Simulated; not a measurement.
# How Pt(110) screens a field

Where does the screening charge of Pt(110) sit?

Program: an electronic-structure code. Level of theory: plane-wave DFT, PBE, built-in PAW. Results are calculated unless marked as measured.

Most raw output is cut from this account.

## (1) Set-up

The cell holds 6 atoms: 6 Pt. Its edges and angles: a = 3.920 Å, b = 2.772 Å, c = 24.930 Å, α = 90.0°, β = 90.0°, γ = 90.0°. Vacuum lies along c.

## (2) Atoms held, field 0

A sawtooth potential applies the field, turning back in the middle of the vacuum. With the dipole correction the typed value is the field outside the slab. The induced dipole is small, so the SCF threshold is tight.

input.yaml

```yaml
crystal:
  lattice:
    - [3.92, 0.0, 0.0]
    - [0.0, 2.7718585823, 0.0]
    - [0.0, 0.0, 24.9296464556]
  atoms:
    - { symbol: Pt, position: [0.5, 0.5, 0.3610159501] }
    - { symbol: Pt, position: [0.0, 0.0, 0.41660957] }
    - { symbol: Pt, position: [0.5, 0.5, 0.47220319] }
    - { symbol: Pt, position: [0.0, 0.0, 0.52779681] }
    - { symbol: Pt, position: [0.5, 0.5, 0.58339043] }
    - { symbol: Pt, position: [0.0, 0.0, 0.6389840499] }
kpoints:
  mp_grid: { grid: [14, 18, 1] }
hamiltonian:
  xc: pbe
scf:
  occupations: { method: fermi_dirac, width: 0.1 }
  convergence: { dr2_threshold: 1.0e-10 }
efield:
  axis: 3
  dipole_correction: true
  ramp_position: 0.97
  ramp_width: 0.06
  amplitude: 0
output:
  forces: true
  write_potential: true
  write_density: true
  volumetric_format: npy
```

On the command line:

```
> dft run input.yaml --threads 4 --pin off --max-ram 6144MiB --backend cpu --events-out ev --progress --plain --runs-dir out
```

Wall time 30 s (4 threads of Intel Xeon Platinum 8375C at 2.90GHz (Ice Lake), shared host); peak memory 1.3 GiB; 1.9 min of CPU time.

This step gave:

| Quantity | Value |
| --- | --- |
| energy at zero smearing | -75135.3548 eV |
| work function, upper face | 5.366 eV |
| dipole along the normal | -1.01e-6 e·Å |

Running mean over 1.386 Å of the planar mean; the ramp of the sawtooth is left out. Electron's electrostatic potential energy less the Fermi level against z:

z (Å), electron's electrostatic potential energy less the Fermi level (eV) and a bar from the least value:
```
      3.5        5.4 ##############################
      4.0        5.4 ##############################
      4.5        5.4 ##############################
      5.0        5.4 ##############################
      5.5        5.4 ##############################
      6.0        5.3 ##############################
      6.5        5.3 ##############################
      7.0        5.1 #############################
      7.5        4.1 ############################
      8.0        0.3 #####################
      8.5       -5.8 ###########
      9.0      -10.2 ####
      9.5      -11.6 #
     10.0      -11.9 #
     10.5      -12.1 
     11.0      -12.2 
     11.5      -12.3 
     12.0      -12.3 
     12.5      -12.3 
     13.0      -12.3 
     13.5      -12.3 
     14.0      -12.2 
     14.5      -12.1 
     15.0      -11.9 #
     15.5      -11.5 #
     16.0       -9.8 ####
     16.5       -4.9 #############
     17.0        1.1 #######################
     17.5        4.3 ############################
     18.0        5.1 ##############################
     18.5        5.3 ##############################
     19.0        5.3 ##############################
     19.5        5.4 ##############################
     20.0        5.4 ##############################
     20.5        5.4 ##############################
     21.0        5.4 ##############################
     21.5        5.4 ##############################
```

Force by atom:

```csv
atom,x (eV/Å),y (eV/Å),z (eV/Å),size
Pt1,0.00,0.00,0.34,0.34
Pt2,0.00,0.00,-1.06,1.06
Pt3,0.00,0.00,-0.16,0.16
Pt4,0.00,0.00,0.16,0.16
Pt5,0.00,0.00,1.06,1.06
Pt6,0.00,0.00,-0.34,0.34
```

The work function of the upper face is 5.37 eV.

## (3) Atoms held, field 0.05 V/Å

Edit input.yaml of step 2 so:

```diff
@@ -24,3 +24,3 @@
   ramp_width: 0.06
-  amplitude: 0
+  amplitude: 0.05
 output:
```

Run time: 33 s. Hardware: 4 threads; peak memory 1.3 GiB.

The dipole is 0.0295 e·Å.

## (4) Atoms held, field -0.05 V/Å

Edit input.yaml of step 3 so:

```diff
@@ -24,3 +24,3 @@
   ramp_width: 0.06
-  amplitude: 0.05
+  amplitude: -0.05
 output:
```

The job ended after 33 s (4 threads; peak memory 1.3 GiB; 2.2 min of CPU time).

The dipole is -0.0295 e·Å.

## (5) Single point, field 0.1 V/Å

Edit input.yaml of step 4 so:

```diff
@@ -24,3 +24,3 @@
   ramp_width: 0.06
-  amplitude: -0.05
+  amplitude: 0.1
 output:
```

Elapsed: 35 s, on 4 threads; peak memory 1.3 GiB.

The dipole is 0.0589 e·Å.

## (6) Atoms held, field -0.1 V/Å

Edit input.yaml of step 5 so:

```diff
@@ -24,3 +24,3 @@
   ramp_width: 0.06
-  amplitude: 0.1
+  amplitude: -0.1
 output:
```

Elapsed: 35 s, on 4 threads; peak memory 1.3 GiB.

The dipole is -0.0589 e·Å.

## (7) Atoms held, field 0.2 V/Å

Edit input.yaml of step 6 so:

```diff
@@ -24,3 +24,3 @@
   ramp_width: 0.06
-  amplitude: -0.1
+  amplitude: 0.2
 output:
```

Elapsed: 35 s, on 4 threads; peak memory 1.3 GiB.

The dipole is 0.118 e·Å.

## (8) Single point, field -0.2 V/Å

Edit input.yaml of step 7 so:

```diff
@@ -24,3 +24,3 @@
   ramp_width: 0.06
-  amplitude: 0.2
+  amplitude: -0.2
 output:
```

The job ended after 35 s (4 threads; peak memory 1.3 GiB).

The dipole is -0.118 e·Å.

## (9) Atoms held, field 0.4 V/Å

Edit input.yaml of step 8 so:

```diff
@@ -24,3 +24,3 @@
   ramp_width: 0.06
-  amplitude: -0.2
+  amplitude: 0.4
 output:
@@ -30 +30,2 @@
   volumetric_format: npy
+  elf: true
```

The job ended after 35 s (4 threads; peak memory 1.3 GiB; 2.3 min of CPU time).

Running mean over 1.386 Å of the planar mean, with the applied field; the ramp of the sawtooth is left out. The electron's electrostatic potential energy less the Fermi level by z:

```csv
z (Å),electron's electrostatic potential energy less the Fermi level (eV)
4,3.96
5,4.36
6,4.73
7,4.80
8,0.288
9,-10.2
10,-11.9
11,-12.2
12,-12.3
13,-12.3
14,-12.2
15,-11.9
16,-9.79
17,1.12
18,5.41
19,6.02
20,6.43
21,6.83
```

The dipole is 0.236 e·Å.

## (10) The response

This step: plane-wave DFT, PBE, built-in PAW; screening of a field by a metal slab.

The dipoles give the slope, and the difference of two potentials shows where the field is screened.

Numbers from this step:

```yaml
equivalent_conductor_thickness_p_eps_0ae: 9.816 Å
distance_between_the_outer_atoms: 6.930 Å
image_plane_upper_face: 1.457 Å
induced_electrons_on_the_upper_face_over_eps_0e: -0.9969
image_plane_lower_face: 1.457 Å
induced_electrons_on_the_lower_face_over_eps_0e: 0.9969
```

The dipole of the cell by applied field:

```csv
applied field (V/Å),dipole of the cell (e·Å)
-0.200,-0.118
-0.100,-0.0589
-0.050,-0.0295
0.000,-1.0e-6
0.050,0.0295
0.100,0.0589
0.200,0.118
0.400,0.236
```

Local field over the applied field, running mean. From the potentials at -0.05 and 0.05 V/Å; running mean over 1.386 Å. Local field over applied field against z:

```csv
z (Å),local field over applied field
4.5,0.998
5.0,0.996
5.5,0.987
6.0,0.966
6.5,0.914
7.0,0.795
7.5,0.574
8.0,0.293
8.5,0.0808
9.0,-0.00475
9.5,-0.00386
10.0,0.00798
10.5,0.00982
11.0,0.00421
11.5,-0.00236
12.0,-0.00120
12.5,-0.00209
13.0,-0.00149
13.5,-0.00178
14.0,0.00516
14.5,0.0103
15.0,0.00650
15.5,-0.00511
16.0,2.6e-4
16.5,0.103
17.0,0.331
17.5,0.611
18.0,0.819
18.5,0.924
19.0,0.971
19.5,0.989
20.0,0.996
20.5,0.999
```

Electrons, planar mean, per unit field. Table of induced electron density by z:

```csv
z (Å),induced electron density (e/Å³ per V/Å)
4.5,1.3e-5
5.0,3.7e-5
5.5,1.0e-4
6.0,2.8e-4
6.5,6.9e-4
7.0,0.00162
7.5,0.00323
8.0,0.00426
8.5,8.1e-4
9.0,3.8e-4
9.5,-2.3e-4
10.0,-1.6e-4
10.5,1.3e-4
11.0,1.8e-4
11.5,-1.7e-4
12.0,-9.7e-5
12.5,1.3e-5
13.0,-3.5e-5
13.5,1.7e-4
14.0,-1.9e-4
14.5,-6.3e-5
15.0,1.8e-4
15.5,3.0e-4
16.0,-3.4e-4
16.5,-0.00139
17.0,-0.00429
17.5,-0.00298
18.0,-0.00144
18.5,-6.1e-4
19.0,-2.4e-4
19.5,-9.1e-5
20.0,-3.2e-5
20.5,-1.1e-5
```

By hand: between -0.05 and 0.05 V/Å the dipole changes by 0.05894 e·Å, a slope of 0.5894 e·Å²/V. A perfect conductor of thickness t has p = ε₀AEt, so t = 180.95 × 0.5894 / 10.866 = 9.82 Å (e/ε₀ = 180.95 V·Å, A in Å²). Less the 6.93 Å between the outer atoms, and halved, that puts each image plane 1.44 Å out.

The induced dipole is that of a conductor 9.82 Å thick.

## (11) Varying the input

This step: plane-wave DFT, PBE, built-in PAW.

An input spoilt on purpose, to show how the run answers: it repeats the earlier run at 0.05 V/Å with efield.ramp_width from 0.06 to 0.9, and scf.max_iter set to 60.

Edit input.yaml of step 9 so:

```diff
@@ -19,2 +19,3 @@
   convergence: { dr2_threshold: 1.0e-10 }
+  max_iter: 60
 efield:
@@ -23,4 +24,4 @@
   ramp_position: 0.97
-  ramp_width: 0.06
-  amplitude: 0.4
+  ramp_width: 0.9
+  amplitude: 0.05
 output:
@@ -30,2 +31 @@
   volumetric_format: npy
-  elf: true
```

Wall time 0.3 s (4 threads); peak memory 0.73 GiB.

The program refused the input before any cycle.

The program's message: “Error: efield: ion 0 (Pt) at fractional coordinate 0.3610 along the field axis lies inside the sawtooth ramp with 2 of the planes that the density is read on at each end, [0.9589, 0.8811] — the ramp m …”

The fault put into the input: a ramp so wide that it reaches the atoms.

## (12) A changed input

Another changed input: it repeats the earlier run at 0.05 V/Å with accuracy to low.

Edit input.yaml of step 11 so:

```diff
@@ -19,3 +19,2 @@
   convergence: { dr2_threshold: 1.0e-10 }
-  max_iter: 60
 efield:
@@ -24,3 +23,3 @@
   ramp_position: 0.97
-  ramp_width: 0.9
+  ramp_width: 0.06
   amplitude: 0.05
@@ -31 +30,2 @@
   volumetric_format: npy
+accuracy: low
```

Run time: 34 s. Hardware: 4 threads; peak memory 1.3 GiB; 2.2 min of CPU time.

```csv
quantity,this run,earlier run,difference
dipole along the normal (e·Å),0.02947,0.02947,0
```

The dipole moves by under 0.5 % or 5e-5 e·Å.

The change did no harm here.

## (13) What came out

```
work function                                : 5.37 eV
image plane, upper face                      : 1.46 Å
induced electrons on the upper face over ε₀E : -0.997
equivalent conductor thickness p/(ε₀AE)      : 9.82 Å
```

What this shows: The induced charge has its centre 1.46 Å outside the outermost atoms; this is the plane from which a capacitor's gap or an image potential counts. The equivalent conductor thickness exceeds the distance between the outer atoms by 2.89 Å, about the sum of the two image-plane distances. The atoms are held at bulk positions with the tabulated experimental lattice constant.

[Logs are printed without paths, hosts, clocks, repeated set-up lines and the standing remarks that a program may print on its own settings, such as how far it seeks lower states.]

[Hosts, paths, dates, database ids (printed as entryN), source tags and the programs' standing remarks are cut or masked in the printed files.]

[Maps of the electrostatic potential energy from the program leave out the sawtooth potential of an applied field or a dipole correction, so their vacuum need not be flat; planar profiles and work functions include it.]
